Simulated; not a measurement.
## SnO2 (model cell, started as CdI2 type): from the cell to its phonons

It takes space group P-3m1 (No. 164, trigonal). The conventional cell has a = 3.228 Å, b = 3.228 Å, c = 5.524 Å, α = 90.00°, β = 90.00°, γ = 120.00°. Sn has 6 O at 2.12 Å nearest. O has 3 Sn at 2.12 Å nearest. Farther neighbours and most contacts between anions are not listed.

```xyz
3
Lattice="3.2280 0.0000 0.0000 -1.6140 2.7955 0.0000 0.0000 0.0000 5.5240" Properties=species:S:1:pos:R:3 pbc="T T T"
Sn    0.0000    0.0000    0.0000
O     0.0000    1.8637    1.0116
O     1.6140    0.9318    4.5123
```

```
method                                                  : DFT PBE, scalar-relativistic, plane waves, PAW
program                                                 : unnamed code
settings of one run                                     : cutoff 420 eV, 9×9×6 k-mesh, 3×3×2 q-mesh, fixed occupations
cost                                                    : 5 runs, 9.7 min in all on 4 threads of Arm Neoverse V2, shared host (the runs of this entry)
notes                                                   : The structure was built from a prototype and need not be the compound’s stable phase. The program’s warnings: phonon interpolation lacks quadrupole term, rigid motions above zero and vibrations at or below zero. The program warns that the interpolation holds no quadrupole term, so branches close to Γ can be off in this crystal. Spin-orbit coupling is left out, which can matter for the heavy elements here. The starting cell was built on a prototype and not taken from a measurement, so the phase need not exist. With the macroscopic field of the longitudinal modes the top of the zone-centre spectrum lies at 586 cm⁻¹, against 478 cm⁻¹ without it. These are harmonic frequencies at zero temperature: anharmonic shifts, linewidths and thermal expansion are left out.
space group after relaxation (within 0.01 Å)            : P-3m1
volume per atom                                         : 16.6 Å³
gap on the k-mesh                                       : 2.30 eV
highest optical mode at the zone centre (no LO-TO term) : 478 cm⁻¹
top of the zone-centre spectrum with the field          : 586 cm⁻¹
lowest optical zone-centre mode                         : 379 cm⁻¹
mean high-frequency dielectric constant                 : 3.43
mean static dielectric constant                         : 7.30
largest Born charge (third of the trace)                : 3.56 e
lowest mode on the q mesh (acoustic modes at Γ apart)   : 4.7 cm⁻¹
highest frequency on the path or at a solved wavevector : 586 cm⁻¹
imaginary modes on the 3×3×2 q mesh                     : none
```

The structure is a minimum as far as tested: no mode is imaginary at the 6 irreducible wavevectors of the 3×3×2 mesh, and the softest away from the acoustic zeros lies at 5 cm⁻¹. Without the field, the optical modes at Γ span 379 to 478 cm⁻¹.

[Logs are printed without paths, hosts, clocks, repeated set-up lines and the standing remarks that a program may print on its own settings, such as how far it seeks lower states.]

[Hosts, paths, dates, database ids (printed as entryN), source tags and the programs' standing remarks are cut or masked in the printed files.]
